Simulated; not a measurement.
# 1T-CrSe2 monolayer in a perpendicular field

Aim: how the 1T-CrSe2 monolayer screens a field along its normal, and what the field does to its bands. A positive field points along +c.

Program: an electronic-structure code. Level of theory: plane-wave DFT, PBE+U-D3(BJ), built-in PAW. Results are calculated unless marked as measured.

### 1. Set-up

The cell holds 3 atoms: 2 Se and 1 Cr. Its edges and angles: a = 3.210 Å, b = 3.210 Å, c = 21.269 Å, α = 90.0°, β = 90.0°, γ = 120.0°. Vacuum lies along c.

### 2. Relaxation

The starting cell is a guess, so the in-plane lattice and the atoms are relaxed first, with the slab cut off from its images along the normal. The program lengthens the vector along the normal by itself, so c and the volume that it reports differ from the typed ones.

input.yaml

```yaml
crystal:
  lattice:
    - [3.21, 0.0, 0.0]
    - [-1.605, 2.7799415461, 0.0]
    - [0.0, 0.0, 21.2687251337]
  atoms:
    - { symbol: Se, position: [0.6666666667, 0.3333333333, 0.4231565335] }
    - { symbol: Cr, position: [0.0, 0.0, 0.5], spin: 3.0 }
    - { symbol: Se, position: [0.3333333333, 0.6666666667, 0.5768434665] }
  periodic: [true, true, false]
magnetization:
  spin_polarized: true
kpoints:
  mp_grid: { grid: [12, 12, 1] }
hamiltonian:
  xc: pbe
  dispersion: d3bj
  hubbard: { sites: [{ species: Cr, l: d, u_eff: 3.0 }] }
scf:
  occupations: { method: fermi_dirac, width: 0.05 }
  convergence: { dr2_threshold: 1.0e-09 }
relax:
  f_tol: 0.004
  max_steps: 90
  cell: {}
output:
  write_potential: true
  write_density: true
  volumetric_format: npy
```

On the command line:

```console
> dft run input.yaml --threads 4 --pin off --max-ram 6144MiB --backend cpu --events-out ev --progress --plain --runs-dir out
```

Numbers of over 12 decimals in the logs are rounded to 6 here.

Output:

```text
Warning: crystal.periodic: the lattice vector that does not repeat stood 0.000° off the slab's normal, 21.269 Å along it as the deck builds it. The run solves the slab on a vector along the normal, 30.337 Å long, with every atom where it was (on the deck's vector they left 18.00 Å outside them, and the widest stretch free of ions among them is 1.63 Å). A fractional position that the run reports is one of the run's ce [...]
Warning: relax.cell: scf.convergence.dr2_threshold = 1e-9 eV is looser than the 1.70397359039e-10 eV advised for a relaxation that steers and ends on the stress (1e-10 eV for each atom of the cell: 3, times the square of relax.cell.stress_2d_tol = 0.05 N/m over 13.3 Å (the atoms' height at the walk's start and 5 Å past either face), 3.768e-2 GPa, over a crystal's default 0.05). What an SCF threshold leaves in a stress goes as its square root, and in the free energy as the threshold itself, and one threshold admits the most on a small cell: [figures from the program's tests cut] Set scf.convergence.dr2_threshold to 1.70397359039e-10 eV or tighter. [rest of the remark cut]
crystal.periodic: the lattice vector that does not repeat stood 0.000° off the slab's normal, 21.269 Å along it as the deck builds it. The run solves the slab on a vector along the normal, 30.337 Å long, with every atom where it was (on the deck's vector they left 18.00 Å outside them, and the widest stretch free of ions among them is 1.63 Å). A fractional position that the run reports is one of the run's cell, which [...]
Se: projections on atomic orbitals take those of the free atom [Ar] 3d10 4s2 4p4, of charge +0.00 (hamiltonian.pseudopotentials.projection_atoms); the dataset's partial waves leave at most 2.3e-6 of an orbital's norm unspanned inside its sphere
Cr: projections on atomic orbitals take those of the free atom [Ne] 3s2 3p6 3d5 4s1, of charge +0.00 (hamiltonian.pseudopotentials.projection_atoms); the dataset's partial waves leave at most 7.0e-7 of an orbital's norm unspanned inside its sphere
Engine: dft, aarch64-unknown-linux-gnu
Pseudopotentials: kind: paw
Pseudopotential: Se, paw, valence charge 16, recommended cutoff 420 eV (normal), Se.paw
Pseudopotential: Cr, paw, valence charge 14, recommended cutoff 420 eV (normal), Cr.paw
Functional definition: PBE
  parameter kappa = 0.804
  parameter beta = 0.066725
  exchange = pbe_x(kappa = kappa, mu = beta*pi^2/3)
  correlation = pbe_c(beta = beta)
Crystal: 3 atoms, lattice volume = 270.720 Å³
Basis set: ecut = 420 eV, 5357 PW (Γ), exchange–correlation on 48×48×432 points (8 copies of the dense FFT grid, shifted against one another)
Bands: 30, of which v1, the nominal top of the filled ones, is band 23 counted from 1 (22 counted from 0)
Symmetry: 12 space group operations
Space group: P-3m1 (ITA 164), of the structure as read, at distance tolerance 6.5e-5 Å
Magnetic group: BNS 164.85 (UNI 1315), of the structure as read, at distance tolerance 6.5e-5 Å
k-points: 19 of 144
Non-local potential: Se, projectors of the file, l = 0: 2, l = 1: 2, l = 2: 3, l = 3: 1
Non-local potential: Cr, projectors of the file, l = 0: 3, l = 1: 2, l = 2: 3, l = 3: 1
PAW form: soft (Blöchl's): semilocal exchange-correlation on the pseudo side does not see the compensation charge
PAW one-centre angular grid: Se, 590 points (default); XC on 64 Gauss nodes
PAW one-centre angular grid: Cr, 590 points (default); XC on 64 Gauss nodes
Initial density: superposition of atomic densities (neutral atoms: chi_scale 0, normalization atom)
Starting moments: Σ|m| = 3 μB on 1 of 3 sites
Initial wavefunctions: pseudopotential atomic-orbital guess
Functional: x = pbe(κ = 0.804, μ = 0.219515), c = pbe(β = 0.066725)
SCF iter   1: F=—  HF=-14316.790976 eV  |F-HF|=—  |Δ(HF+E_count)|=         —  Δρ=3.85e-2 (↑3.85e-2 ↓2.71e-2)  dr2=1.41e1  dr2_m=2.15e-1  M=2.100 μB ∫|m|=2.896 μB  β_m=0.30  ethr=3.10e-3  ⟨swp⟩=15.3  Hψ=7714  notcnv=0
preconditioner: auto → none  [metal: Δε(μ)=0.033 eV  Ē_g=9.904 eV  σ=0.050 eV  W_gap=0.17  n_scr=18 (ndim 8)  ℏωp=9.6 eV  f_vac=0.762  D(μ)=2.38/eV (n_scr^D=12)  sad-step TF]
SCF iter   2: F=—  HF=-14315.627879 eV  |F-HF|=—  |Δ(HF+E_count)|=    1.16e0  Δρ=2.74e-2 (↑2.74e-2 ↓8.57e-3)  dr2=2.68e0  dr2_m=6.33e-1  M=2.699 μB ∫|m|=3.707 μB  β_m=1.00  ethr=3.10e-3  ⟨swp⟩=4.3  Hψ=3130  notcnv=0  defer=65
SCF iter   3: F=—  HF=-14315.542110 eV  |F-HF|=—  |Δ(HF+E_count)|=   8.58e-2  Δρ=5.99e-3 (↑5.99e-3 ↓4.27e-3)  dr2=2.77e-1  dr2_m=1.03e-2  M=2.497 μB ∫|m|=3.763 μB  β_m=0.30  ethr=3.10e-3  ⟨swp⟩=3.8  Hψ=2212  notcnv=0  defer=71
SCF iter   4: F=—  HF=-14315.612625 eV  |F-HF|=—  |Δ(HF+E_count)|=   7.05e-2  Δρ=3.12e-3 (↑3.12e-3 ↓2.37e-3)  dr2=3.67e-2  dr2_m=3.66e-3  M=2.559 μB ∫|m|=3.805 μB  β_m=1.00  ethr=6.02e-4  ⟨swp⟩=2.7  Hψ=1689  notcnv=0  defer=72
SCF iter   5: F=—  HF=-14315.667297 eV  |F-HF|=—  |Δ(HF+E_count)|=   5.47e-2  Δρ=1.00e-3 (↑1.00e-3 ↓3.26e-4)  dr2=3.76e-3  dr2_m=7.33e-4  M=2.572 μB ∫|m|=3.851 μB  β_m=1.00  ethr=7.98e-5  ⟨swp⟩=3.0  Hψ=2325  notcnv=0  defer=76
SCF iter   6: F=—  HF=-14315.702131 eV  |F-HF|=—  |Δ(HF+E_count)|=   3.48e-2  Δρ=5.08e-4 (↑5.08e-4 ↓2.66e-4)  dr2=1.16e-3  dr2_m=9.78e-5  M=2.582 μB ∫|m|=3.849 μB  β_m=1.00  ethr=8.18e-6  ⟨swp⟩=2.3  Hψ=1769  notcnv=0  defer=76
SCF iter   7: F=—  HF=-14315.721999 eV  |F-HF|=—  |Δ(HF+E_count)|=   1.99e-2  Δρ=2.17e-4 (↑2.17e-4 ↓1.44e-4)  dr2=1.36e-4  dr2_m=5.07e-5  M=2.592 μB ∫|m|=3.835 μB  β_m=0.30  ethr=2.51e-6  ⟨swp⟩=3.2  Hψ=2164  notcnv=0  defer=76
Mixer restart at iter 7: flushing history
spin-set hold released at iteration 7 (site moments contracting): the magnetisation degrees of freedom join the quasi-Newton model from the next iteration; the mixer history was flushed
SCF iter   8: F=—  HF=-14315.733189 eV  |F-HF|=—  |Δ(HF+E_count)|=   1.12e-2  Δρ=3.27e-4 (↑3.27e-4 ↓1.17e-4)  dr2=2.27e-4  dr2_m=1.06e-4  M=2.598 μB ∫|m|=3.823 μB  β_m=0.65  ethr=2.95e-7  ⟨swp⟩=3.0  Hψ=2197  notcnv=0  defer=76
SCF iter   9: F=—  HF=-14315.755443 eV  |F-HF|=—  |Δ(HF+E_count)|=   2.23e-2  Δρ=2.20e-3 (↑2.20e-3 ↓1.43e-3)  dr2=7.30e-2  dr2_m=7.09e-4  M=2.631 μB ∫|m|=3.799 μB  β_m=0.41  ethr=2.95e-7  ⟨swp⟩=4.8  Hψ=2989  notcnv=0  defer=76  recentre
SCF iter  10: F=—  HF=-14315.747114 eV  |F-HF|=—  |Δ(HF+E_count)|=   8.33e-3  Δρ=4.72e-4 (↑4.72e-4 ↓1.59e-4)  dr2=4.06e-4  dr2_m=2.31e-4  M=2.618 μB ∫|m|=3.780 μB  β_m=0.58  ethr=2.95e-7  ⟨swp⟩=4.1  Hψ=2949  notcnv=0  defer=77
[...]
SCF iter   6: F=—  HF=-14316.072742 eV  |F-HF|=—  |Δ(HF+E_count)|=   3.08e-2  Δρ=3.44e-4 (↑3.44e-4 ↓2.00e-4)  dr2=4.48e-4  dr2_m=6.00e-5  M=2.490 μB ∫|m|=4.235 μB  β_m=1.00  ethr=1.59e-5  ⟨swp⟩=2.4  Hψ=1887  notcnv=0  defer=70
SCF iter   7: F=—  HF=-14316.091633 eV  |F-HF|=—  |Δ(HF+E_count)|=   1.89e-2  Δρ=2.11e-4 (↑2.11e-4 ↓1.12e-4)  dr2=6.63e-5  dr2_m=4.64e-5  M=2.501 μB ∫|m|=4.222 μB  β_m=0.30  ethr=9.74e-7  ⟨swp⟩=3.0  Hψ=2245  notcnv=0  defer=70
Mixer restart at iter 7: flushing history
spin-set hold released at iteration 7 (site moments contracting): the magnetisation degrees of freedom join the quasi-Newton model from the next iteration; the mixer history was flushed
SCF iter   8: F=—  HF=-14316.101996 eV  |F-HF|=—  |Δ(HF+E_count)|=   1.04e-2  Δρ=3.11e-4 (↑3.11e-4 ↓1.18e-4)  dr2=1.30e-4  dr2_m=1.12e-4  M=2.509 μB ∫|m|=4.208 μB  β_m=0.65  ethr=1.44e-7  ⟨swp⟩=3.0  Hψ=2228  notcnv=0  defer=70
SCF iter   9: F=—  HF=-14316.118751 eV  |F-HF|=—  |Δ(HF+E_count)|=   1.68e-2  Δρ=1.52e-3 (↑1.52e-3 ↓9.08e-4)  dr2=3.17e-2  dr2_m=5.57e-4  M=2.553 μB ∫|m|=4.177 μB  β_m=0.42  ethr=1.44e-7  ⟨swp⟩=4.3  Hψ=2888  notcnv=0  defer=70  recentre
SCF iter  10: F=—  HF=-14316.115095 eV  |F-HF|=—  |Δ(HF+E_count)|=   3.66e-3  Δρ=5.26e-4 (↑5.26e-4 ↓1.59e-4)  dr2=6.70e-4  dr2_m=3.09e-4  M=2.538 μB ∫|m|=4.155 μB  β_m=0.68  ethr=1.44e-7  ⟨swp⟩=4.0  Hψ=2904  notcnv=0  defer=70
SCF iter  11: F=—  HF=-14316.115667 eV  |F-HF|=—  |Δ(HF+E_count)|=   5.72e-4  Δρ=2.43e-4 (↑2.43e-4 ↓1.27e-4)  dr2=6.00e-4  dr2_m=8.02e-5  M=2.546 μB ∫|m|=4.132 μB  β_m=0.65  ethr=1.44e-7  ⟨swp⟩=3.0  Hψ=2407  notcnv=0  defer=70
SCF iter  12: F=—  HF=-14316.115725 eV  |F-HF|=—  |Δ(HF+E_count)|=   5.84e-5  Δρ=1.49e-4 (↑1.49e-4 ↓5.83e-5)  dr2=3.33e-5  dr2_m=2.88e-5  M=2.551 μB ∫|m|=4.115 μB  β_m=0.71  ethr=1.44e-7  ⟨swp⟩=3.1  Hψ=2279  notcnv=0  defer=70
SCF iter  13: F=—  HF=-14316.115737 eV  |F-HF|=—  |Δ(HF+E_count)|=   1.16e-5  Δρ=3.61e-5 (↑3.61e-5 ↓2.27e-5)  dr2=7.45e-7  dr2_m=2.32e-6  M=2.553 μB ∫|m|=4.107 μB  β_m=0.85  ethr=7.24e-8  ⟨swp⟩=3.0  Hψ=2030  notcnv=0  defer=70
SCF iter  14: F=—  HF=-14316.115738 eV  |F-HF|=—  |Δ(HF+E_count)|=   1.37e-6  Δρ=1.81e-6 (↑1.79e-6 ↓1.81e-6)  dr2=9.93e-9  dr2_m=6.90e-9  M=2.553 μB ∫|m|=4.106 μB  β_m=0.80  ethr=1.62e-9  ⟨swp⟩=3.6  Hψ=2365  notcnv=0  defer=70
SCF iter  15: F=—  HF=-14316.115738 eV  |F-HF|=—  |Δ(HF+E_count)|=   7.05e-9  Δρ=5.98e-7 (↑5.98e-7 ↓4.45e-7)  dr2=1.66e-9  dr2_m=5.22e-10  M=2.553 μB ∫|m|=4.106 μB  β_m=0.90  ethr=2.16e-11  ⟨swp⟩=3.6  Hψ=2414  notcnv=0  defer=70
SCF iter  16: F=—  HF=-14316.115738 eV  |F-HF|=—  |Δ(HF+E_count)|=   1.33e-9  Δρ=2.82e-7 (↑2.82e-7 ↓2.65e-7)  dr2=8.01e-10  dr2_m=3.99e-11  M=2.553 μB ∫|m|=4.106 μB  β_m=0.78  ethr=2.17e-12  ⟨swp⟩=3.9  Hψ=3182  notcnv=0
SCF iter  17: F=—  HF=-14316.115738 eV  |F-HF|=—  |Δ(HF+E_count)|=  1.33e-10  Δρ=1.15e-6 (↑1.15e-6 ↓2.81e-7)  dr2=9.41e-9  dr2_m=5.83e-10  M=2.553 μB ∫|m|=4.106 μB  β_m=0.49  ethr=1.74e-12  ⟨swp⟩=3.0  Hψ=2931  notcnv=0  recentre
SCF iter  18: F=-14316.115738 eV  HF=-14316.115738 eV  |F-HF|=1.82e-10  |Δ(HF+E_count)|=   1.01e-9  Δρ=7.14e-8 (↑7.14e-8 ↓5.82e-8)  dr2=3.25e-12  dr2_m=1.06e-11  M=2.553 μB ∫|m|=4.106 μB  ethr=1.74e-12  ⟨swp⟩=1.8  Hψ=3523  notcnv=0
WARN: dispersion: an atom stands within reach of a switch of its C6 between two reference coordination numbers of its element: through that C6 alone, e_disp changes by 0.025 eV or more while the distances to its neighbours run over a stretch of 0.05 Å that contains this geometry (sites counted from 0 in the run's list of atoms or, in a supercell that it derives, in that cell's: here a list of 3) — site 1 (Cr): coordination number 6.148 (about 5.89 to 6.40 with every neighbour 0.05 Å farther or nearer), switch near 6.223 between the references 1.827 (weight 0.99) and 10.619 (weight 0.01), e_disp changing by some 0.18 eV. [rest of the remark cut]
SCF 1 converged in 18 iterations: F = -14316.115738 eV  dr2 = 3.25e-12
a single-point calculation of the run's input, under the relaxation's own `scf.mixing.negative_modes` where the relaxation goes by `scf.lower_state_search: light` itself or types `scf.max_iter`, was made at the relaxed geometry, from the atoms, in 18 SCF iterations in all. It converged -0.0 meV from the relaxation's final energy, with moments (-0.26, 2.99, -0.26 Bohr magnetons, atom by atom), which does not count as lower, and the relaxation's result stands. No further magnetic order was relaxed to its end, and one can end lower (see `relax.adjacent_minimum`).
SCF converged after 9 iterations
an eigenvalue changed by more than its tolerance at an iteration that met the thresholds in force, so the SCF went on 3 times, its first undamped step at iteration 7: the last check found none over its tolerance
Magnetization: 2.5534 μB (24.2767 up, 21.7233 down)
Absolute magnetization: 4.0725 μB (∫|ρ↑−ρ↓|, with the PAW one-centre terms)
Spin contamination: 0.4790 ħ² per cell (⟨S²⟩ above its minimum at these occupations)
Per-site moments (μB) at R_I (Å): [(-0.264762, 1.044833), (2.990422, 1.044833), (-0.264762, 1.044833)]
Free energy (F): -14316.115738 eV
Harris-Foulkes:  -14316.115738 eV  (|F-HF|=4.00e-11)
Internal energy: -14316.102381 eV  (E = F + TS)
E sigma→0 (E₀):  -14316.109059 eV
Entropy (-TS):   -0.013357 eV (-4.452 meV/atom)
Fermi energy:    -5.963017 eV
--- Per-component energies (eV) ---
  E_band       = -1683.477109
  E_kinetic    = 577.177867
  E_local      = -118557.951205  (includes V_loc(G=0)·N_el)
  E_nonlocal   = -1108.121362
  E_hartree    = 58793.501483
  E_xc         = -346.283226
  E_vxc        = -371.952833  (∫ρ·V_xc dr)
  E_hubbard    = 1.757444  (on-site DFT+U / exact-exchange correction)
  E_vhub       = -3.729415  (the Hubbard potential's part of the band-sum identity)
  E_paw        = -5020.822424  (= ΣΔE_a)
  E_vpaw       = 194.097216  (= ΣTr[D̂ρ^β])
  E_aug_tail   = -0.000834  (compensation charges beyond the density's cutoff)
  E_ewald      = 51345.597660
  E_disp       = -0.957785  (pairwise vdW)
  E_smearing   = -0.013357  (= −TS)
  E_closure    = 0.000000  (closes the sum)
  Σ components = -14316.115738   (vs F -14316.115738, Δ=0.00e0)
--- Forces (eV/Å), atoms counted from 1 ---
  atom   1  Se    -0.00000000    -0.00000000    -0.00045523
  atom   2  Cr     0.00000000     0.00000000     0.00000000
  atom   3  Se     0.00000000     0.00000000     0.00045523
  max |Σ_I F_I| component: 5.42e-20 eV/Å
--- 2D stress c σ (N/m, compression-positive) ---
        0.006365      -0.000000       0.000000
       -0.000000       0.006365      -0.000000
        0.000000      -0.000000       0.000000
  P = ½ c Tr σ = 0.0064 N/m
--- Band table (eV; the first three rows and the last of 38) ---
  k-point 0 ↑: bands = [... 19 lower, -7.5326, -7.5326, -7.3903, -6.9197, -4.4623, -4.4623, -2.7618, -2.7618, ... 3 higher]
  k-point 1 ↑: bands = [... 19 lower, -7.7209, -7.6016, -7.4390, -6.6882, -4.8779, -4.5276, -3.2410, -2.8468, ... 3 higher]
  k-point 2 ↑: bands = [... 19 lower, -8.1214, -7.7779, -7.5723, -6.4272, -5.6219, -4.7487, -4.0005, -3.0115, ... 3 higher]
  k-point 18 ↓: bands = [... 19 lower, -8.5043, -7.4207, -7.4207, -1.9381, -1.9381, -1.8051, -1.7960, -1.7960, ... 3 higher]
  the weakly bound empty levels are not read free of the cell's end (hubbard_term)
--- Relaxed structure (15 steps of the walk, 11 accepted, 2 SCFs on fresh bases) ---
  F+E_penalty+E_count = -14316.11573797 eV   max|allowed force component| = 4.552e-4 eV/Å   (the final SCF, on the basis selected at the relaxed cell)
  cell:  # Å, volume = 309.0800 Å³
    - [3.429893, 0.0, 0]
    - [-1.714947, 2.970375, 0]
    - [0, 0, 30.337450]
  atoms:
    - { symbol: Se, position: [0.666667, 0.333333, 0.298476] }
    - { symbol: Cr, position: [0, 0, 0.350536] }
    - { symbol: Se, position: [0.333333, 0.666667, 0.402595] }
```

It took 2 min on 4 threads of Arm Neoverse V2, shared host; peak memory 0.9 GiB.

Relaxation path:

| step | energy less that of the first step (eV) | largest force component (eV/Å) | volume (Å³) |
| --- | --- | --- | --- |
| 1 | 0.0000 | 0.4259 | 270.72 |
| 2 | -0.1796 | 0.0640 | 297.18 |
| 3 | -0.2628 | 2.8091 | 304.88 |
| 4 | 0.0818 | 1.3052 | 332.96 |
| 5 | -0.2391 | 0.8032 | 317.99 |
| 6 | -0.3408 | 0.3764 | 311.50 |
| 7 | -0.3486 | 0.3092 | 311.03 |
| 8 | -0.3173 | 2.3253 | 306.75 |
| 9 | -0.3540 | 0.2173 | 311.90 |
| 10 | -0.3586 | 0.0581 | 312.68 |
| 11 | -0.3631 | 0.0410 | 309.64 |
| 12 | -0.3636 | 0.0036 | 308.93 |
| 13 | -0.3636 | 0.0215 | 308.50 |
| 14 | -0.3636 | 0.0018 | 308.72 |
| 15* | -0.3680 | 0.0024 | 308.72 |
| 16 | -0.3680 | 0.0005 | 309.08 |
| 17* | -0.3680 | 0.0005 | 309.08 |
| 17* | -0.3680 | 0.0005 | 309.08 |

Relaxation steps marked * repeat the geometry before them on a plane-wave basis chosen anew for their cell, so energy and pressure can jump there. Relaxation steps 4, 5, 8, 13 were tried and not accepted.

Forces are held to the 12 operations that the run works with; a distortion that breaks them can't arise in this run.

| cell as run | before | after | change |
| --- | --- | --- | --- |
| a (Å) | 3.210 | 3.430 | +6.9 % |
| b (Å) | 3.210 | 3.430 | +6.9 % |

The atoms that moved most (Å, along periodic axes as changes of fractional coordinates times the final cell, across vacuum about the mean position):

| atom | dx | dy | dz | length |
| --- | --- | --- | --- | --- |
| Se1 | 0.000 | 0.000 | 0.055 | 0.055 |
| Se3 | 0.000 | 0.000 | -0.055 | 0.055 |

Final coordinates:

```xyz
3
Lattice="3.4299 0.0000 0.0000 -1.7149 2.9704 0.0000 0.0000 0.0000 30.3375" Properties=species:S:1:pos:R:3
Se    1.7149    0.9901    9.0550
Cr    0.0000    0.0000   10.6344
Se    0.0000    1.9802   12.2137
```

This step gave:

```yaml
energy_at_zero_smearing: -14316.1091 eV
total_moment: 2.553 μB
site_moments: -0.2648, 2.990, -0.2648 μB
```

Site moment by atom:

| atom | site moment (μB) |
| --- | --- |
| Se1 | -0.26 |
| Cr2 | 2.99 |
| Se3 | -0.26 |

The lattice constant a goes from 3.210 to 3.430 Å.

(Continued in part 2 of 4.)

[Logs are printed without paths, hosts, clocks, repeated set-up lines and the standing remarks that a program may print on its own settings, such as how far it seeks lower states.]

[Hosts, paths, dates, database ids (printed as entryN), source tags and the programs' standing remarks are cut or masked in the printed files.]

[Maps of the electrostatic potential energy from the program leave out the sawtooth potential of an applied field or a dipole correction, so their vacuum need not be flat; planar profiles and work functions include it.]
